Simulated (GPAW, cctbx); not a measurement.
# Reading charge transfer from structure factors

MnO2, P-3m1 (no. 164), a = 2.8940 Å, b = 2.8940 Å, c = 5.3128 Å, α = 90.00°, β = 90.00°, γ = 120.00°.

```
atom  mult.    x    y       z
 Mn1      1    0    0       0
  O1      2  1/3  2/3  0.1808
```

The structure was built from the CdI2 structure type, with a starting volume within about 10 % of a database entry's, and then relaxed; it need not be the stable form.

Absolute values of the static structure factors of the conventional cell from DFT (PBE, GPAW) against free spherical atoms, in electrons:

| hkl | d (Å) | free atoms | crystal |
| --- | --- | --- | --- |
| 001 | 5.313 | 29.01 | 29.07 |
| 002 | 2.656 | 11.88 | 11.65 |
| 100 | 2.506 | 13.36 | 13.06 |
| 101 | 2.267 | 7.78 | 7.31 |
| 1 0 -1 | 2.267 | 24.27 | 24.49 |
| 102 | 1.823 | 13.51 | 13.34 |
| 1 0 -2 | 1.823 | 25.22 | 25.46 |
| 003 | 1.771 | 7.94 | 7.70 |
| 110 | 1.447 | 21.51 | 21.52 |
| 103 | 1.446 | 19.45 | 19.44 |

**Question.** Which way does charge move, and which reflections show it best?

Project each element's phase sum on the total phase. |F| rises if density moves to atoms that scatter in phase and falls if it moves to atoms that scatter against it; the rule is for low angles, since changes of shape take over beyond. Where all elements are in phase the terms compete, and the compactness of the donor's and the acceptor's density matters too.

| hkl | Mn in phase | O in phase | change (e) | (%) |
| --- | --- | --- | --- | --- |
| 001 | +1.0 | +0.8 | +0.06 | +0.2 |
| 002 | +1.0 | -1.3 | -0.23 | -2.0 |
| 100 | +1.0 | -1.0 | -0.29 | -2.2 |
| 101 | +1.0 | -2.0 | -0.48 | -6.1 |
| 1 0 -1 | +1.0 | +1.1 | +0.22 | +0.9 |
| 102 | +1.0 | -0.7 | -0.17 | -1.3 |
| 1 0 -2 | +1.0 | +2.0 | +0.23 | +0.9 |
| 003 | +1.0 | -1.9 | -0.24 | -3.0 |

Low-angle reflections that set elements apart and change by more than 0.05 e: 002, 100, 101, 102 and 003. The signs fit a gain of density on O and a loss on Mn. The best witness is 101, -6.1 %, where O enters with -2.0. The real-space density agrees: Voronoi charges Mn +0.33, O -0.17 e. The shortest bond, Mn–O, has Δρ = +0.09 e/Å³ at its midpoint, on a slope that rises towards one atom. Limits: a ferromagnetic start is the only order tried, and the real ground state may be antiferromagnetic or insulating; no Hubbard U on Mn.

What the underlying runs cost (MnO2), on shared hosts:

| program | run | level | atoms | k-mesh | cutoff | hardware | wall time |
| --- | --- | --- | --- | --- | --- | --- | --- |
| GPAW | relaxation | PBE, spin-polarised | 3 | 6×6×3 | 900 eV | 4 MPI ranks of Arm Neoverse V2 | 95 s |
| GPAW | SCF and density | PBE, spin-polarised | 3 | 7×7×4 | 550 eV | 4 MPI ranks of Arm Neoverse V2 | 8.7 s |
| cctbx | structure factors | – | – | – | – | 1 thread of Arm Neoverse V2 | 0.22 s |

Each time is that of one step. Some steps read the files of earlier runs, which need not all be listed here.

[Outputs are excerpts: Python notices, other lines and further rows are left out; steps that failed or that the build refused (PBEsol, TPSS) are not shown.]

[Logs are printed without paths, hosts, clocks, repeated set-up lines and the standing remarks that a program may print on its own settings, such as how far it seeks lower states.]
